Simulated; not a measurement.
(7,0) C nanotube: electronic bands.

Computed with an electronic-structure code: DFT PBE, plane waves, PAW; bands of a perfect wire. Run with cutoff 420 eV, 1×1×19 k-mesh, Fermi-Dirac occupations, smearing width 0.05 eV. The program's warnings: xc potential rough in thin density.

Electronic bands along the path, in eV, zero at the Fermi level:

| point | band 53 | band 54 | band 55 | band 56 | band 57 | band 58 | band 59 | band 60 |
| --- | --- | --- | --- | --- | --- | --- | --- | --- |
| Γ | -0.84 | -0.83 | -0.11 | -0.11 | 0.08 | 0.67 | 0.67 | 0.74 |
| halfway | -1.92 | -1.92 | -1.13 | -1.12 | 1.76 | 2.09 | 2.10 | 2.40 |
| Z | -1.99 | -1.99 | -1.98 | -1.98 | 2.74 | 2.74 | 2.75 | 2.75 |

Describe the result.

The path shows a direct gap of 0.19 eV (valence top at Γ, conduction bottom at Γ). The 112 valence electrons fill 56 bands exactly, which allows a gap.

Run time: 47 s on 4 threads of Arm Neoverse V1, shared host (SCF, bands and DOS, PBE, C, 28 atoms, k-mesh 1×1×19, cutoff 420 eV).

[Hosts, paths, dates, database ids (printed as entryN), source tags and the programs' standing remarks are cut or masked in the printed files.]
